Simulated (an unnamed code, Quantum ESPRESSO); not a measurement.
# Work function of Sr(110), 7 layers, part 3 of 6

Aim: the work function of each face of Sr(110), 7 layers, and how it moves with functional, pseudopotentials and boundary condition.

Quantum ESPRESSO 7.5; plane-wave DFT, PBE, GBRV ultrasoft pseudopotentials; cross-check by the unnamed code with PAW datasets.

So far. Step 5 (Macroscopic average): Where the running mean is not flat inside, average.x's window, rounded to the grid, doesn't match the spacings there. Step 6 (Density by pp.x): The density integrates to 70.000 electrons, as the 70 of the input ask.

### Step 7. Projections on atomic orbitals

Projections on atomic orbitals tell which layers and orbitals hold the states near the zero of energy.

pdos.in

```
&projwfc
  prefix = 'scf'
  outdir = './out'
  filpdos = 'pdos'
  Emin = -6.544
  Emax = 5.456
  DeltaE = 0.1
  ngauss = 0
  degauss = 0.01
/
```

The run is started by

```console
$ OMP_NUM_THREADS=1 mpirun -n 4 projwfc.x -in pdos.in > pdos.out
```

Log:

```text
[banner, memory and clock lines left out]
Program PROJWFC v.7.5 starts

          URL

     ./out/scf.save/

     IMPORTANT: XC functional enforced from input :
     Exchange-correlation= PBE
                           (   1   4   3   4   0   0   0)
     Any further DFT definition will be discarded
     Please, verify this is what you really want

     negative rho (up, down):  4.557E-01 0.000E+00

     Gaussian broadening (read from input): ngauss,degauss=   0    0.010000

     Calling projwave ....
     one sub-group per band group will be used

     linear algebra parallelized on   4 procs

  Problem Sizes
  natomwfc =           91
  nx       =           46
  nbnd     =           42
  nkstot   =           12
  npwx     =         5480
  nkb      =          126

     Atomic states used for projection
     (read from pseudopotential files):

     state #   1: atom   1 (Sr ), wfc  1 (l=0 m= 1)
     state #   2: atom   1 (Sr ), wfc  2 (l=1 m= 1)
     state #   3: atom   1 (Sr ), wfc  2 (l=1 m= 2)
     state #   4: atom   1 (Sr ), wfc  2 (l=1 m= 3)
     state #   5: atom   1 (Sr ), wfc  3 (l=2 m= 1)
     state #   6: atom   1 (Sr ), wfc  3 (l=2 m= 2)
     state #   7: atom   1 (Sr ), wfc  3 (l=2 m= 3)
     state #   8: atom   1 (Sr ), wfc  3 (l=2 m= 4)
     state #   9: atom   1 (Sr ), wfc  3 (l=2 m= 5)
     state #  10: atom   1 (Sr ), wfc  4 (l=0 m= 1)
     state #  11: atom   1 (Sr ), wfc  5 (l=1 m= 1)
     state #  12: atom   1 (Sr ), wfc  5 (l=1 m= 2)
     state #  13: atom   1 (Sr ), wfc  5 (l=1 m= 3)
     state #  14: atom   2 (Sr ), wfc  1 (l=0 m= 1)
     state #  15: atom   2 (Sr ), wfc  2 (l=1 m= 1)
     state #  16: atom   2 (Sr ), wfc  2 (l=1 m= 2)
     state #  17: atom   2 (Sr ), wfc  2 (l=1 m= 3)
     state #  18: atom   2 (Sr ), wfc  3 (l=2 m= 1)
     state #  19: atom   2 (Sr ), wfc  3 (l=2 m= 2)
     state #  20: atom   2 (Sr ), wfc  3 (l=2 m= 3)
     state #  21: atom   2 (Sr ), wfc  3 (l=2 m= 4)
     state #  22: atom   2 (Sr ), wfc  3 (l=2 m= 5)
     state #  23: atom   2 (Sr ), wfc  4 (l=0 m= 1)
     state #  24: atom   2 (Sr ), wfc  5 (l=1 m= 1)
     state #  25: atom   2 (Sr ), wfc  5 (l=1 m= 2)
     state #  26: atom   2 (Sr ), wfc  5 (l=1 m= 3)
     state #  27: atom   3 (Sr ), wfc  1 (l=0 m= 1)
     state #  28: atom   3 (Sr ), wfc  2 (l=1 m= 1)
     state #  29: atom   3 (Sr ), wfc  2 (l=1 m= 2)
     state #  30: atom   3 (Sr ), wfc  2 (l=1 m= 3)
     state #  31: atom   3 (Sr ), wfc  3 (l=2 m= 1)
     state #  32: atom   3 (Sr ), wfc  3 (l=2 m= 2)
     state #  33: atom   3 (Sr ), wfc  3 (l=2 m= 3)
     state #  34: atom   3 (Sr ), wfc  3 (l=2 m= 4)
     state #  35: atom   3 (Sr ), wfc  3 (l=2 m= 5)
     state #  36: atom   3 (Sr ), wfc  4 (l=0 m= 1)
     state #  37: atom   3 (Sr ), wfc  5 (l=1 m= 1)
     state #  38: atom   3 (Sr ), wfc  5 (l=1 m= 2)
     state #  39: atom   3 (Sr ), wfc  5 (l=1 m= 3)
     state #  40: atom   4 (Sr ), wfc  1 (l=0 m= 1)
     state #  41: atom   4 (Sr ), wfc  2 (l=1 m= 1)
     state #  42: atom   4 (Sr ), wfc  2 (l=1 m= 2)
     state #  43: atom   4 (Sr ), wfc  2 (l=1 m= 3)
     state #  44: atom   4 (Sr ), wfc  3 (l=2 m= 1)
     state #  45: atom   4 (Sr ), wfc  3 (l=2 m= 2)
     state #  46: atom   4 (Sr ), wfc  3 (l=2 m= 3)
     state #  47: atom   4 (Sr ), wfc  3 (l=2 m= 4)
     state #  48: atom   4 (Sr ), wfc  3 (l=2 m= 5)
     state #  49: atom   4 (Sr ), wfc  4 (l=0 m= 1)
     state #  50: atom   4 (Sr ), wfc  5 (l=1 m= 1)
     state #  51: atom   4 (Sr ), wfc  5 (l=1 m= 2)
     state #  52: atom   4 (Sr ), wfc  5 (l=1 m= 3)
     state #  53: atom   5 (Sr ), wfc  1 (l=0 m= 1)
     state #  54: atom   5 (Sr ), wfc  2 (l=1 m= 1)
     state #  55: atom   5 (Sr ), wfc  2 (l=1 m= 2)
     state #  56: atom   5 (Sr ), wfc  2 (l=1 m= 3)
     state #  57: atom   5 (Sr ), wfc  3 (l=2 m= 1)
     state #  58: atom   5 (Sr ), wfc  3 (l=2 m= 2)
     state #  59: atom   5 (Sr ), wfc  3 (l=2 m= 3)
     state #  60: atom   5 (Sr ), wfc  3 (l=2 m= 4)
     state #  61: atom   5 (Sr ), wfc  3 (l=2 m= 5)
     state #  62: atom   5 (Sr ), wfc  4 (l=0 m= 1)
     state #  63: atom   5 (Sr ), wfc  5 (l=1 m= 1)
     state #  64: atom   5 (Sr ), wfc  5 (l=1 m= 2)
     state #  65: atom   5 (Sr ), wfc  5 (l=1 m= 3)
     state #  66: atom   6 (Sr ), wfc  1 (l=0 m= 1)
     state #  67: atom   6 (Sr ), wfc  2 (l=1 m= 1)
     state #  68: atom   6 (Sr ), wfc  2 (l=1 m= 2)
     state #  69: atom   6 (Sr ), wfc  2 (l=1 m= 3)
     state #  70: atom   6 (Sr ), wfc  3 (l=2 m= 1)
     state #  71: atom   6 (Sr ), wfc  3 (l=2 m= 2)
     state #  72: atom   6 (Sr ), wfc  3 (l=2 m= 3)
     state #  73: atom   6 (Sr ), wfc  3 (l=2 m= 4)
     state #  74: atom   6 (Sr ), wfc  3 (l=2 m= 5)
     state #  75: atom   6 (Sr ), wfc  4 (l=0 m= 1)
     state #  76: atom   6 (Sr ), wfc  5 (l=1 m= 1)
     state #  77: atom   6 (Sr ), wfc  5 (l=1 m= 2)
     state #  78: atom   6 (Sr ), wfc  5 (l=1 m= 3)
     state #  79: atom   7 (Sr ), wfc  1 (l=0 m= 1)
     state #  80: atom   7 (Sr ), wfc  2 (l=1 m= 1)
     state #  81: atom   7 (Sr ), wfc  2 (l=1 m= 2)
     state #  82: atom   7 (Sr ), wfc  2 (l=1 m= 3)
     state #  83: atom   7 (Sr ), wfc  3 (l=2 m= 1)
     state #  84: atom   7 (Sr ), wfc  3 (l=2 m= 2)
     state #  85: atom   7 (Sr ), wfc  3 (l=2 m= 3)
     state #  86: atom   7 (Sr ), wfc  3 (l=2 m= 4)
     state #  87: atom   7 (Sr ), wfc  3 (l=2 m= 5)
     state #  88: atom   7 (Sr ), wfc  4 (l=0 m= 1)
     state #  89: atom   7 (Sr ), wfc  5 (l=1 m= 1)
     state #  90: atom   7 (Sr ), wfc  5 (l=1 m= 2)
     state #  91: atom   7 (Sr ), wfc  5 (l=1 m= 3)

[... projections of each state ...]
Lowdin Charges:

     Atom #   1: total charge =   9.8957, s =  2.6063,
     Atom #   1: total charge =   9.8957, p =  6.6645, pz=  2.1743, px=  2.2081, py=  2.2821,
     Atom #   1: total charge =   9.8957, d =  0.6248, dz2=  0.1170, dxz=  0.0919, dyz=  0.1176, dx2-y2=  0.1815, dxy=  0.1168,
     Atom #   2: total charge =  10.0872, s =  2.3913,
     Atom #   2: total charge =  10.0872, p =  6.7784, pz=  2.2486, px=  2.2665, py=  2.2632,
     Atom #   2: total charge =  10.0872, d =  0.9175, dz2=  0.1324, dxz=  0.1687, dyz=  0.2083, dx2-y2=  0.2101, dxy=  0.1980,
     Atom #   3: total charge =  10.0051, s =  2.3592,
     Atom #   3: total charge =  10.0051, p =  6.7305, pz=  2.2476, px=  2.2422, py=  2.2406,
     Atom #   3: total charge =  10.0051, d =  0.9155, dz2=  0.1773, dxz=  0.1761, dyz=  0.1983, dx2-y2=  0.1964, dxy=  0.1673,
     Atom #   4: total charge =   9.9888, s =  2.3693,
     Atom #   4: total charge =   9.9888, p =  6.7251, pz=  2.2344, px=  2.2407, py=  2.2500,
     Atom #   4: total charge =   9.9888, d =  0.8943, dz2=  0.1781, dxz=  0.1655, dyz=  0.2027, dx2-y2=  0.1925, dxy=  0.1555,
     Atom #   5: total charge =  10.0051, s =  2.3592,
     Atom #   5: total charge =  10.0051, p =  6.7305, pz=  2.2476, px=  2.2422, py=  2.2406,
     Atom #   5: total charge =  10.0051, d =  0.9155, dz2=  0.1773, dxz=  0.1761, dyz=  0.1983, dx2-y2=  0.1964, dxy=  0.1673,
     Atom #   6: total charge =  10.0872, s =  2.3913,
     Atom #   6: total charge =  10.0872, p =  6.7784, pz=  2.2486, px=  2.2665, py=  2.2632,
     Atom #   6: total charge =  10.0872, d =  0.9175, dz2=  0.1324, dxz=  0.1687, dyz=  0.2083, dx2-y2=  0.2101, dxy=  0.1980,
     Atom #   7: total charge =   9.8957, s =  2.6063,
     Atom #   7: total charge =   9.8957, p =  6.6645, pz=  2.1743, px=  2.2081, py=  2.2821,
     Atom #   7: total charge =   9.8957, d =  0.6248, dz2=  0.1170, dxz=  0.0919, dyz=  0.1176, dx2-y2=  0.1815, dxy=  0.1168,
     Spilling Parameter:   0.0005
```

Read from the output:

| Quantity | Value |
| --- | --- |
| spilling of the projection | 5.00e-4 |

Projected DOS an atom over height of the atomic layer and energy from the Fermi level. Columns are the atomic layers from the bottom up.

Ten even steps from '_' (0.00 states/eV) to '@' (2.19 states/eV), each cell a mean:
```
@@@@%%%%%%@@@@
++++======++++
==============
--==------==--
------==------
::::......::::
::::::::::::::
..............
__..........__
______________
______________
______________
______________
______________
______________
______________
______________
______________
______________
______________
______________
______________
```
Columns: height of the atomic layer (Å) from 8.13 to 20.8; rows upwards: energy from the Fermi level (eV) from -8.00 to 0.400.

The atomic orbitals miss 0.1 % of the occupied states; for empty states the projections can miss much more.

### Step 8. SCF with pw.x: open boundaries by the effective screening medium

Open boundaries by another road: assume_isolated = 'esm' with bc1, the slab centred on z = 0.

esm.in

```
&control
  prefix = 'esm'
  outdir = './out'
  pseudo_dir = './pseudo'
  calculation = 'scf'
  tprnfor = .true.
/
&system
  ibrav = 0
  nat = 7
  ntyp = 1
  ecutwfc = 40
  ecutrho = 200
  occupations = 'smearing'
  smearing = 'mv'
  degauss = 0.02
  assume_isolated = 'esm'
  esm_bc = 'bc1'
/
&electrons
  conv_thr = 1e-07
  mixing_beta = 0.4
  electron_maxstep = 120
  mixing_mode = 'local-TF'
/
ATOMIC_SPECIES
  Sr  87.6200  sr_pbe_v1.uspp.F.UPF
CELL_PARAMETERS angstrom
  6.08000000000000 0.00000000000000 0.00000000000000
  0.00000000000000 4.29920922961421 0.00000000000000
  0.00000000000000 0.00000000000000 28.89762768884263
ATOMIC_POSITIONS crystal
  Sr  0.000000000000 0.000000000000 -0.218529249100
  Sr  0.500000000000 0.500000000000 -0.146757214100
  Sr  0.000000000000 0.000000000000 -0.074386888700
  Sr  0.500000000000 0.500000000000 0.000000000000
  Sr  0.000000000000 0.000000000000 0.074386888700
  Sr  0.500000000000 0.500000000000 0.146757214100
  Sr  0.000000000000 0.000000000000 0.218529249100
K_POINTS automatic
  4 6 1 0 0 0
```

The run is started by

```console
$ OMP_NUM_THREADS=1 mpirun -n 4 pw.x -nk 2 -in esm.in > esm.out
```

Log:

```text
[banner, memory and clock lines left out]
Program PWSCF v.7.5 starts
[citation notice left out]

[...]
Message from routine setup:
[...]
bravais-lattice index     =            0
     lattice parameter (alat)  =      11.4895  a.u.
     unit-cell volume          =    5097.4263 (a.u.)^3
     number of atoms/cell      =            7
     number of atomic types    =            1
     number of electrons       =        70.00
     number of Kohn-Sham states=           42
     kinetic-energy cutoff     =      40.0000  Ry
     charge density cutoff     =     200.0000  Ry
     scf convergence threshold =      1.0E-07
     mixing beta               =       0.4000
     number of iterations used =            8  local-TF  mixing
     Exchange-correlation= SLA  PW   PBE  PBE
                           (   1   4   3   4   0   0   0)

     Effective Screening Medium Method
     Boundary Conditions: Vacuum-Slab-Vacuum
     total charge in unit cell        =   0.0000
     grid points for fit at edges     =        4

[...]
PseudoPot. # 1 for Sr read from file:
     ./pseudo/sr_pbe_v1.uspp.F.UPF
     Pseudo is Ultrasoft + core correction, Zval = 10.0
     Generated by new atomic code, or converted to UPF format
     Using radial grid of  883 points,  6 beta functions with:
                l(1) =   0
                l(2) =   0
                l(3) =   1
                l(4) =   1
                l(5) =   2
                l(6) =   2
     Q(r) pseudized with  6 coefficients,  rinner =    1.400   1.400   1.400
                                                       1.400   1.400

     atomic species   valence    mass     pseudopotential
     Sr               10.00    87.62000     Sr( 1.00)

      8 Sym. Ops., with inversion, found

[...]
number of k points=    12  Marzari-Vanderbilt smearing, width (Ry)=  0.0200
[...]
Dense  grid:   243599 G-vectors     FFT dimensions: (  54,  40, 250)

     Smooth grid:   174229 G-vectors     FFT dimensions: (  48,  36, 225)

     Initial potential from superposition of free atoms

     starting charge      69.7644, renormalised to      70.0000

     negative rho (up, down):  4.384E-01 0.000E+00
     Starting wfcs are   91 randomized atomic wfcs

     Self-consistent Calculation

     iteration #  1     ecut=    40.00 Ry     beta= 0.40
     Davidson diagonalization with overlap
     ethr =  1.00E-02,  avg # of iterations =  2.0

     negative rho (up, down):  4.401E-01 0.000E+00

     total energy              =    -490.91015327 Ry
     estimated scf accuracy    <       1.01327882 Ry

     iteration #  2     ecut=    40.00 Ry     beta= 0.40
[...]
negative rho (up, down):  4.449E-01 0.000E+00

[...]
total energy              =    -490.83318499 Ry
     estimated scf accuracy    <       0.61625593 Ry

     iteration #  3     ecut=    40.00 Ry     beta= 0.40
[...]
negative rho (up, down):  4.493E-01 0.000E+00

[...]
total energy              =    -490.85739101 Ry
     estimated scf accuracy    <       0.06232289 Ry

     iteration #  4     ecut=    40.00 Ry     beta= 0.40
[...]
c_bands:  2 eigenvalues not converged
     c_bands:  1 eigenvalues not converged
     c_bands:  3 eigenvalues not converged
     c_bands:  1 eigenvalues not converged
[...]
negative rho (up, down):  4.492E-01 0.000E+00

[...]
total energy              =    -490.91521195 Ry
     estimated scf accuracy    <       0.15314627 Ry

     iteration #  5     ecut=    40.00 Ry     beta= 0.40
[...]
negative rho (up, down):  4.531E-01 0.000E+00

[...]
total energy              =    -490.92109419 Ry
     estimated scf accuracy    <       0.01676853 Ry

     iteration #  6     ecut=    40.00 Ry     beta= 0.40
[...]
negative rho (up, down):  4.579E-01 0.000E+00

[...]
total energy              =    -490.92009360 Ry
     estimated scf accuracy    <       0.01199080 Ry

[...]
iteration # 21     ecut=    40.00 Ry     beta= 0.40
[...]
negative rho (up, down):  4.557E-01 0.000E+00

[...]
total energy              =    -490.92325306 Ry
     estimated scf accuracy    <       0.00000062 Ry

     iteration # 22     ecut=    40.00 Ry     beta= 0.40
[...]
c_bands:  1 eigenvalues not converged
     c_bands:  1 eigenvalues not converged
     c_bands:  2 eigenvalues not converged
     c_bands:  1 eigenvalues not converged
[...]
negative rho (up, down):  4.557E-01 0.000E+00

[...]
total energy              =    -490.92322775 Ry
     estimated scf accuracy    <       0.00000202 Ry

     iteration # 23     ecut=    40.00 Ry     beta= 0.40
[...]
negative rho (up, down):  4.557E-01 0.000E+00

[...]
total energy              =    -490.92323383 Ry
     estimated scf accuracy    <       0.00000023 Ry

     iteration # 24     ecut=    40.00 Ry     beta= 0.40
[...]
c_bands:  1 eigenvalues not converged
[...]
negative rho (up, down):  4.557E-01 0.000E+00

[...]
End of self-consistent calculation

          k = 0.0000 0.0000 0.0000 ( 21799 PWs)   bands (ev):

   -39.8064 -39.8064 -39.1762 -39.1751 -39.1698 -39.1348 -39.1336 -21.8085
   -21.8085 -21.7699 -21.7699 -21.6931 -21.6931 -21.2185 -21.2139 -21.1912
   -21.1823 -21.1487 -21.1480 -21.1399 -21.1180 -21.1015 -21.0905 -21.0854
   -21.0813 -21.0625 -21.0587 -21.0532  -6.0373  -5.6176  -4.9240  -4.0761
    -3.2301  -3.0382  -2.6944  -2.5287  -2.2517  -2.0909  -1.8019  -1.7824
    -1.6591  -1.6053

          k = 0.0000 0.2357 0.0000 ( 21775 PWs)   bands (ev):

   -39.8054 -39.8054 -39.1749 -39.1739 -39.1687 -39.1341 -39.1327 -21.8065
   -21.8064 -21.7668 -21.7668 -21.7166 -21.7166 -21.2152 -21.2066 -21.1901
   -21.1747 -21.1518 -21.1461 -21.1458 -21.1366 -21.1224 -21.1020 -21.0890
   -21.0885 -21.0794 -21.0728 -21.0701  -5.7505  -5.3392  -4.6640  -3.8425
    -3.0280  -2.8112  -2.5536  -2.3275  -2.1809  -2.0089  -1.9058  -1.8943
    -1.7617  -1.6736

[...]
the Fermi energy is    -2.5548 ev

!    total energy              =    -490.92323152 Ry
     estimated scf accuracy    <       0.00000004 Ry
     smearing contrib. (-TS)   =      -0.00561456 Ry
     internal energy E=F+TS    =    -490.91761696 Ry

     The total energy is F=E-TS. E is the sum of the following terms:
     one-electron contribution =    5933.94544878 Ry
     hartree contribution      =   -2980.33098098 Ry
     xc contribution           =    -126.72562596 Ry
     ewald contribution        =   -3317.80645880 Ry

     convergence has been achieved in  24 iterations

     negative rho (up, down):  4.557E-01 0.000E+00

     Forces acting on atoms (cartesian axes, Ry/au):

     atom    1 type  1   force =     0.00000000    0.00000000   -0.00059066
     atom    2 type  1   force =     0.00000000    0.00000000    0.00092441
     atom    3 type  1   force =     0.00000000    0.00000000    0.00047869
     atom    4 type  1   force =     0.00000000    0.00000000    0.00000000
     atom    5 type  1   force =     0.00000000    0.00000000   -0.00047869
     atom    6 type  1   force =     0.00000000    0.00000000   -0.00092441
     atom    7 type  1   force =     0.00000000    0.00000000    0.00059066

     Total force =     0.001693     Total SCF correction =     0.000734
     SCF correction compared to forces is large: reduce conv_thr to get better values

[...]
```

This step gave:

| Item | Value |
| --- | --- |
| Fermi energy | -2.555 eV |
| vacuum line at the lower end of the cell, over the Fermi level | 2.555 eV |
| vacuum line at the upper end of the cell, over the Fermi level | 2.555 eV |

The potential energy, planar mean oscillates, so the rows of the table below give means over windows of 2.08 Å about each position, cut where the curve ends. Its maxima inside the range that stand out by 2 % of the span (Å: eV): -5.2: -1.25, -3.2: -1.02, -1.0: -0.850, 1.0: -0.850, 3.2: -1.02, 5.2: -1.25. Its minima: -6.4: -8.34, -4.3: -8.06, -2.2: -8.09, 0.0: -8.11, 2.2: -8.09, 4.3: -8.06, 6.4: -8.34.

Electrostatic potential energy of an electron; zero at the Fermi level. Table of potential energy, planar mean by z; means over each step:

z (Å), potential energy, planar mean (eV) and a bar from the least value:
```
   -13.41       2.55 ##############################
   -11.33       2.55 ##############################
    -9.25       2.40 #############################
    -7.17      -2.11 ##########
    -5.09      -4.32 
    -3.01      -4.13 #
    -0.93      -3.88 ##
     1.15      -3.87 ##
     3.23      -4.12 #
     5.31      -4.36 
     7.39      -1.03 ##############
     9.47       2.45 ##############################
    11.55       2.55 ##############################
    13.63       2.55 ##############################
```

The vacuum levels are read from the outermost 0.7 Å of the cell on either side.

The run needed 24 iterations to bring the estimated error under 1e-07 Ry; the largest force on any atom, held or free, is 0.02 eV/Å.

The upper level is 2.555 eV against 2.554 eV from the periodic run.

[end of part 3 of 6]

[Logs are printed without paths, hosts, clocks, repeated set-up lines and the standing remarks that a program may print on its own settings, such as how far it seeks lower states.]

[Hosts, paths, dates, database ids (printed as entryN), source tags and the programs' standing remarks are cut or masked in the printed files.]

[Maps of the electrostatic potential energy from the unnamed code leave out the sawtooth potential of an applied field or a dipole correction, so their vacuum need not be flat; planar profiles and work functions include it.]
